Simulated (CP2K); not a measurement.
# Core excitations of 1,4-difluorobenzene

Wanted: line positions and strengths at the C K edge of 1,4-difluorobenzene.

Main program and level: CP2K 2026.2; linear-response TDDFT with core-valence separation, all-electron GAPW.

## 1. The structure

Bond lengths: F1–C2 1.339 Å, C2–C3 1.393 Å, C3–C4 1.395 Å, C4–C5 1.393 Å, C5–F6 1.339 Å, C5–C7 1.393 Å, C2–C8 1.393 Å, C7–C8 1.395 Å, C3–H9 1.085 Å, C4–H10 1.085 Å, C7–H11 1.085 Å, C8–H12 1.085 Å. Angles: F1–C2–C3 119.4°, F1–C2–C8 119.4°, C3–C2–C8 121.1°, C2–C3–C4 119.4°, C2–C3–H9 119.7°, C4–C3–H9 120.8°, C3–C4–C5 119.4°, C3–C4–H10 120.8°, C5–C4–H10 119.7°, C4–C5–F6 119.4°, C4–C5–C7 121.1°, F6–C5–C7 119.4°, C5–C7–C8 119.4°, C5–C7–H11 119.7°.

## 2. Geometry

The start structure is a rough guess, built from the bonding pattern.

run.inp reads:

```
&GLOBAL
  PROJECT mol
  RUN_TYPE GEO_OPT
  PRINT_LEVEL LOW
  PREFERRED_DIAG_LIBRARY SCALAPACK
&END GLOBAL
&MOTION
  &GEO_OPT
    OPTIMIZER BFGS
    MAX_ITER 60
    MAX_FORCE 6.0E-4
    MAX_DR 6.0E-3
    RMS_DR 3.0E-3
  &END GEO_OPT
&END MOTION
&FORCE_EVAL
  &DFT
    BASIS_SET_FILE_NAME BASIS_MOLOPT_UZH
    POTENTIAL_FILE_NAME POTENTIAL_UZH
    CHARGE 0
    &MGRID
      CUTOFF 320
      REL_CUTOFF 40
    &END MGRID
    &SCF
      EPS_SCF 1.0E-6
      MAX_SCF 60
    &END SCF
    &XC
      &XC_FUNCTIONAL PBE
      &END XC_FUNCTIONAL
    &END XC
  &END DFT
  &SUBSYS
    &CELL
      ABC 13 13 13
      PERIODIC XYZ
    &END CELL
    &TOPOLOGY
      &CENTER_COORDINATES
      &END CENTER_COORDINATES
    &END TOPOLOGY
    &COORD
      F     2.710800    0.195400   -0.126500
      C     1.376600    0.099200   -0.064200
      C     0.608000    1.259900   -0.025200
      C    -0.781700    1.159800    0.039600
      C    -1.376600   -0.099200    0.064200
      F    -2.710800   -0.195400    0.126500
      C    -0.608000   -1.259900    0.025200
      C     0.781700   -1.159800   -0.039600
      H     1.095600    2.229300   -0.045500
      H    -1.402800    2.049300    0.071100
      H    -1.095600   -2.229300    0.045500
      H     1.402800   -2.049300   -0.071100
    &END COORD
    &KIND F
      BASIS_SET TZV2P-MOLOPT-PBE-GTH-q7
      POTENTIAL GTH-PBE-q7
    &END KIND
    &KIND C
      BASIS_SET TZV2P-MOLOPT-PBE-GTH-q4
      POTENTIAL GTH-PBE-q4
    &END KIND
    &KIND H
      BASIS_SET TZV2P-MOLOPT-PBE-GTH-q1
      POTENTIAL GTH-PBE-q1
    &END KIND
  &END SUBSYS
&END FORCE_EVAL
```

Launch:

```console
$ OMP_NUM_THREADS=2 cp2k.psmp -i run.inp -o run.out
```

Numbers of over 12 decimals in the logs are rounded to 6 here.

The program printed:

```text
 [... set-up and first SCF ...]
    14 DIIS/Diag.  0.39E-06    1.1     0.00000037       -84.9759596923 -2.15E-12
  *** SCF run converged in    14 steps ***
  Electronic density on regular grids:        -41.9999993932        0.0000006068
  Core density on regular grids:               41.9999999976       -0.0000000024
  Total charge density on r-space grids:        0.0000006044
  Total charge density g-space grids:           0.0000006044
  Overlap energy of the core charge distribution:               2.85315e-06
[...]
Total charge density on r-space grids:        0.0000043424
  Total charge density g-space grids:           0.0000043424
  Overlap energy of the core charge distribution:               2.75706e-06
  Self energy of the core charge distribution:               -214.322071
  Core Hamiltonian energy:                                     63.169485
  Hartree energy:                                              87.329932
  Exchange-correlation energy:                                -21.155384
  Total energy:                                               -84.978035
 ENERGY| Total FORCE_EVAL ( QS ) energy [hartree]            -84.978035
```

Wall time 2.6 min (2 threads of Arm Neoverse V2, shared host); peak memory 1.2 GiB.

The optimisation converged. Bond lengths (Å): F1–C2 1.363, C2–C3 1.391, C2–C8 1.391, C3–C4 1.396, C4–C5 1.391, C5–F6 1.363, C5–C7 1.391, C7–C8 1.396, C–H 1.088.

## 3. C K edge, PBEh(45%), aug-cc-pVDZ

One atom of each bonding pattern is excited: C2 (bonded to 2 C and F), counted 2 times and C3 (bonded to 2 C and H), counted 4 times.

run.inp reads:

```
&GLOBAL
  PROJECT mol
  RUN_TYPE ENERGY
  PRINT_LEVEL LOW
  PREFERRED_DIAG_LIBRARY SCALAPACK
&END GLOBAL
&FORCE_EVAL
  &DFT
    BASIS_SET_FILE_NAME EMSL_BASIS_SETS
    POTENTIAL_FILE_NAME POTENTIAL
    AUTO_BASIS RI_XAS MEDIUM
    CHARGE 0
    &MGRID
      CUTOFF 300
      REL_CUTOFF 50
      NGRIDS 5
    &END MGRID
    &QS
      METHOD GAPW
    &END QS
    &POISSON
      PERIODIC NONE
      PSOLVER WAVELET
    &END POISSON
    &SCF
      SCF_GUESS ATOMIC
      EPS_SCF 1.0E-07
      MAX_SCF 60
    &END SCF
    &XC
      &XC_FUNCTIONAL
        &HYB_GGA_XC_PBEH
          _BETA 0.45
        &END HYB_GGA_XC_PBEH
      &END XC_FUNCTIONAL
      &HF
        FRACTION 0.45
        &MEMORY
          MAX_MEMORY 6000
        &END MEMORY
      &END HF
    &END XC
    &XAS_TDP
      &DONOR_STATES
        DEFINE_EXCITED BY_INDEX
        ATOM_LIST 2 3
        STATE_TYPES 1s 1s
        N_SEARCH 8
        LOCALIZE
      &END DONOR_STATES
      TAMM_DANCOFF T
      N_EXCITED 30
      GRID C 150 200
      &KERNEL
        RI_REGION 3
        &XC_FUNCTIONAL
          &HYB_GGA_XC_PBEH
            _BETA 0.45
          &END HYB_GGA_XC_PBEH
        &END XC_FUNCTIONAL
        &EXACT_EXCHANGE
          FRACTION 0.45
        &END EXACT_EXCHANGE
      &END KERNEL
    &END XAS_TDP
    &LOCALIZE
    &END LOCALIZE
  &END DFT
  &SUBSYS
    &CELL
      ABC 14 14 14
      PERIODIC NONE
    &END CELL
    &TOPOLOGY
      &CENTER_COORDINATES
      &END CENTER_COORDINATES
    &END TOPOLOGY
    &COORD
      F     2.715097    0.181087   -0.091245
      C     1.356180    0.091074   -0.046013
      C     0.614493    1.267410   -0.016051
      C    -0.777849    1.173674    0.031329
      C    -1.356180   -0.091074    0.046013
      F    -2.715097   -0.181087    0.091245
      C    -0.614493   -1.267410    0.016051
      C     0.777849   -1.173674   -0.031329
      H     1.121166    2.230602   -0.031632
      H    -1.410447    2.059062    0.057934
      H    -1.121166   -2.230602    0.031632
      H     1.410447   -2.059062   -0.057934
    &END COORD
    &KIND F
      BASIS_SET aug-cc-pVDZ
      POTENTIAL ALL
    &END KIND
    &KIND C
      BASIS_SET aug-cc-pVDZ
      POTENTIAL ALL
    &END KIND
    &KIND H
      BASIS_SET aug-cc-pVDZ
      POTENTIAL ALL
    &END KIND
  &END SUBSYS
&END FORCE_EVAL
```

The program printed:

```text
[banner, memory and clock lines left out]
 [... set-up lines ...]
 [... banner ...]
 TOTAL NUMBERS AND MAXIMUM NUMBERS
  Total number of            - Atomic kinds:                                   3
                             - Atoms:                                         12
                             - Shell sets:                                    84
                             - Shells:                                        92
                             - Primitive Cartesian functions:                164
                             - Cartesian basis functions:                    236
                             - Spherical basis functions:                    220
  Maximum angular momentum of the orbital basis functions:                     2
 SCF PARAMETERS         Density guess:                                    ATOMIC
                        max_scf:                                              60
                        max_scf_history:                                       0
                        max_diis:                                              4
                        eps_scf:                                        1.00E-07
                        eps_scf_history:                                0.00E+00
                        eps_diis:                                       1.00E-01
                        eps_eigval:                                     1.00E-05
                        level_shift [a.u.]:                             0.000000
                        Mixing method:                           DIRECT_P_MIXING
                        No outer SCF
 Extrapolation method: initial_guess
 Number of electrons:                                                         58
 Number of occupied orbitals:                                                 29
 Number of molecular orbitals:                                                29
 Number of orbital functions:                                                220
 Number of independent orbital functions:                                    220
 SCF WAVEFUNCTION OPTIMIZATION
  Step     Update method      Time    Convergence         Total energy    Change
     1 P_Mix/Diag. 0.40E+00   19.0     2.92095783      -432.6045971274 -4.33E+02
     2 P_Mix/Diag. 0.40E+00    3.6     1.76263623      -431.4411872989  1.16E+00
     3 P_Mix/Diag. 0.40E+00    3.8     1.07312256      -430.9021636065  5.39E-01
     4 P_Mix/Diag. 0.40E+00    3.7     0.65525469      -430.6392546901  2.63E-01
     5 P_Mix/Diag. 0.40E+00    3.6     0.41430149      -430.5039979852  1.35E-01
     6 P_Mix/Diag. 0.40E+00    3.6     0.27273933      -430.4311887510  7.28E-02
     7 P_Mix/Diag. 0.40E+00    3.6     0.17846715      -430.3906080094  4.06E-02
     8 P_Mix/Diag. 0.40E+00    3.7     0.11617367      -430.3674197262  2.32E-02
     9 P_Mix/Diag. 0.40E+00    3.9     0.07529629      -430.3539426184  1.35E-02
    10 DIIS/Diag.  0.72E-03    3.7     0.05444250      -430.3460211566  7.92E-03
    11 DIIS/Diag.  0.34E-04    3.8     0.00005556      -430.3343948111  1.16E-02
    12 DIIS/Diag.  0.23E-04    3.7     0.00015954      -430.3343948157 -4.59E-09
    13 DIIS/Diag.  0.11E-04    3.6     0.00005655      -430.3343948170 -1.34E-09
    14 DIIS/Diag.  0.12E-05    3.5     0.00000179      -430.3343948174 -3.94E-10
    15 DIIS/Diag.  0.40E-06    3.6     0.00000184      -430.3343948174 -3.47E-12
    16 DIIS/Diag.  0.51E-06    3.6     0.00000028      -430.3343948174 -1.71E-13
    17 DIIS/Diag.  0.14E-06    3.7     0.00000010      -430.3343948174 -2.27E-13
    18 DIIS/Diag.  0.26E-07    3.6     0.00000002      -430.3343948174  5.68E-14
  *** SCF run converged in    18 steps ***
  Electronic density on regular grids:        -40.6811855092       17.3188144908
  Core density on regular grids:               58.0000000000        0.0000000000
  Hard and soft densities (Lebedev):         -277.2803022095     -259.9614894777
  Total Rho_soft + Rho1_hard - Rho1_soft      -57.9999982410
  Total charge density (r-space):               0.0000017590
  Total Rho_soft + Rho0_soft (g-space):         0.0000015212
  Overlap energy of the core charge distribution:               1.15303e-05
  Self energy of the core charge distribution:               -389.445155
  Core Hamiltonian energy:                                    -51.711147
  Hartree energy:                                             113.374967
  Exchange-correlation energy:                                -11.360164
  Hartree-Fock Exchange energy:                               -23.673887
  GAPW| Exc from hard and soft atomic rho1:                   -19.474729
  GAPW| local Eh = 1 center integrals:                        -48.044292
  Total energy:                                              -430.334395
  !===========================================================================!
  !                              XAS TDP                                      !
  !    Starting TDDFPT driven X-rays absorption spectroscopy calculations     !
  !===========================================================================!
  # Create and initialize the XAS_TDP environment
 LOCALIZE| The spread relative to a set of orbitals is computed
 LOCALIZE| Orbitals to be localized: Those with index between          1 and        8
 LOCALIZE| Spread defined by the Berry phase operator
 LOCALIZE| Optimal unitary transformation generated by Jacobi algorithm
  XAS_TDP| Reference calculation: Restricted Closed-Shell Kohn-Sham
  XAS_TDP| Tamm-Dancoff Approximation (TDA): On
  XAS_TDP| Transition Dipole Representation: VELOCITY
  XAS_TDP| EPS_PGF_XAS: 1.0E-05 (= EPS_PGF_ORB)
  XAS_TDP| EPS_FILTER: 1.0E-10
  XAS_TDP| Radial Grid(s) Info: Kind,  na,  nr
                                   C, 150, 200
  XAS_TDP| RI Region's Radius:  3.00 Ang
  XAS_TDP| XC Kernel Functional(s) used for the kernel:
 [... set-up lines ...]
  XAS_TDP| Exact Exchange Kernel: Yes
  EXACT_EXCHANGE| Scale: 0.450
  EXACT_EXCHANGE| Potential : Coulomb
  EXACT_EXCHANGE| EPS_SCREENING: 1.0E-08
  XAS_TDP| Overlap matrix occupation:  1.00
  # Localizing core orbitals for better identification
    Spread Functional     sum_in -w_i ln(|z_in|^2)    sum_in w_i(1-|z_in|^2)
                          sum_in w_i(1-|z_in|^2)/n
    Initial Spread (Berry) :               120.1469824358       69.8291732982
                                             8.7286466623
    Localization by iterative Jacobi rotation
    Localization  for spin   1 converged in      4 iterations
    Spread Functional     sum_in -w_i ln(|z_in|^2)    sum_in w_i(1-|z_in|^2)
                          sum_in w_i(1-|z_in|^2)/n
    Total Spread (Berry) :                   0.6742590175        0.6736799091
                                             0.0842099886
  # Diagonalize localized MOs wrt the KS matrix in the subspace of each excited
    atom for better donor state identification.
  # Assign the relevant subset of the    8  lowest energy MOs to excited atoms
                    Associated    Associated        Distance to   MO spread (Ang^2)
  Spin  MO index    atom index     atom kind    MO center (Ang)   -w_i ln(|z_ij|^2)
     1         3             2             C          1.422E-04           2.755E-02
     1         5             3             C          2.101E-05           2.757E-02
  # Integrating the xc kernel on the atomic grids ...
      Excited atom, natoms in RI_REGION:
                 2                    9
                 3                    9
  # Computing the RI 3-center Coulomb integrals ...
  # Computing the RI 3-center Exchange integrals for batch    1(/   1) of 2 atoms of kind: C
  # Start of calculations for donor state of type 1s for atom   2 of kind C
    The following localized MO(s) have been associated with the donor state(s)
    based on the overlap with the components of a minimal STO basis:
                                             Spin   MO index     overlap(sum)
                                                1          3          0.98490
    The next best overlap for spin 1 is 0.00000 for MO with index    1
    Mulliken population analysis retricted to the associated MO(s) yields:
                                                  Spin  MO index     charge
                                                     1         3      0.984
    Calculations done:
    First singlet XAS excitation energy (eV):                283.735179
  # Start of calculations for donor state of type 1s for atom   3 of kind C
    The following localized MO(s) have been associated with the donor state(s)
    based on the overlap with the components of a minimal STO basis:
                                             Spin   MO index     overlap(sum)
                                                1          5          0.98022
    The next best overlap for spin 1 is 0.00000 for MO with index    1
    Mulliken population analysis retricted to the associated MO(s) yields:
                                                  Spin  MO index     charge
                                                     1         5      0.979
    Calculations done:
    First singlet XAS excitation energy (eV):                281.544702
  !===========================================================================!
  !     End of TDDFPT driven X-rays absorption spectroscopy calculations      !
  !===========================================================================!
 ENERGY| Total FORCE_EVAL ( QS ) energy [hartree]           -430.334395
```

Wall time 92 s (2 threads); peak memory 2.7 GiB; 2.7 min of CPU time.

220 basis functions. The leading line of an atom is its first one with 35 % of the strongest within 2.5 eV of its lowest line over the strength cut. The first lines with a strength over 0.0015, states within 0.01 eV together:

| atom | energy (eV) | states | strength, one atom |
| --- | --- | --- | --- |
| C2 (bonded to 2 C and F), 2 alike | 283.74 | 1 | 0.0602 |
|  | 286.21 | 1 | 0.0453 |
|  | 288.85 | 1 | 0.0085 |
|  | 289.38 | 1 | 0.0051 |
|  | 290.04 | 2 | 0.0056 |
|  | 290.64 | 1 | 0.0044 |
|  | 290.75 | 1 | 0.0057 |
| C3 (bonded to 2 C and H), 4 alike | 281.55 | 1 | 0.0501 |
|  | 284.76 | 1 | 0.0125 |
|  | 285.66 | 1 | 0.0022 |
|  | 286.51 | 1 | 0.0049 |
|  | 287.19 | 1 | 0.0042 |
|  | 287.32 | 1 | 0.0020 |
|  | 287.59 | 2 | 0.0044 |

On this uncorrected scale the thresholds (GW2X ionisation energy less its shift, from the run below) lie at C2 288.7 and C3 286.8 eV; lines above them are discretised continuum.

Broadened with Gaussians of full width 0.5 eV, alike atoms added (oscillator strength per eV; rows of zeros left out):

| E (eV) | sum | C2 | C3 |
| --- | --- | --- | --- |
| 281.00 | 0.014 | 0.000 | 0.014 |
| 281.25 | 0.143 | 0.000 | 0.143 |
| 281.50 | 0.368 | 0.000 | 0.368 |
| 281.75 | 0.236 | 0.000 | 0.236 |
| 282.00 | 0.038 | 0.000 | 0.038 |
| 282.25 | 0.002 | 0.000 | 0.002 |
| 283.00 | 0.001 | 0.001 | 0.000 |
| 283.25 | 0.017 | 0.017 | 0.000 |
| 283.50 | 0.126 | 0.123 | 0.003 |
| 283.75 | 0.231 | 0.226 | 0.005 |
| 284.00 | 0.107 | 0.104 | 0.003 |
| 284.25 | 0.017 | 0.012 | 0.005 |
| 284.50 | 0.044 | 0.000 | 0.044 |
| 284.75 | 0.094 | 0.000 | 0.094 |
| 285.00 | 0.050 | 0.000 | 0.050 |
| 285.25 | 0.009 | 0.000 | 0.009 |
| 285.50 | 0.014 | 0.001 | 0.014 |
| 285.75 | 0.037 | 0.016 | 0.021 |
| 286.00 | 0.119 | 0.103 | 0.015 |
| 286.25 | 0.190 | 0.168 | 0.023 |
| 286.50 | 0.112 | 0.068 | 0.044 |
| 286.75 | 0.040 | 0.007 | 0.033 |
| 287.00 | 0.033 | 0.000 | 0.032 |
| 287.25 | 0.054 | 0.001 | 0.053 |
| 287.50 | 0.053 | 0.000 | 0.053 |
| 287.75 | 0.038 | 0.000 | 0.038 |
| 288.00 | 0.029 | 0.001 | 0.028 |
| 288.25 | 0.063 | 0.002 | 0.060 |
| 288.50 | 0.135 | 0.011 | 0.125 |
| 288.75 | 0.144 | 0.031 | 0.113 |
| 289.00 | 0.079 | 0.029 | 0.050 |
| 289.25 | 0.047 | 0.022 | 0.025 |
| 289.50 | 0.040 | 0.019 | 0.021 |
| 289.75 | 0.022 | 0.015 | 0.008 |
| 290.00 | 0.035 | 0.022 | 0.013 |
| 290.25 | 0.079 | 0.019 | 0.060 |
| 290.50 | 0.117 | 0.031 | 0.086 |
| 290.75 | 0.113 | 0.046 | 0.067 |
| 291.00 | 0.089 | 0.024 | 0.065 |

[end of part 1 of 2]

[Banner, clock and machine lines of the logs are left out without a mark of their own.]

[Logs are printed without paths, hosts, clocks, repeated set-up lines and the standing remarks that a program may print on its own settings, such as how far it seeks lower states.]

[Hosts, paths, dates, database ids (printed as entryN), source tags and the programs' standing remarks are cut or masked in the printed files.]
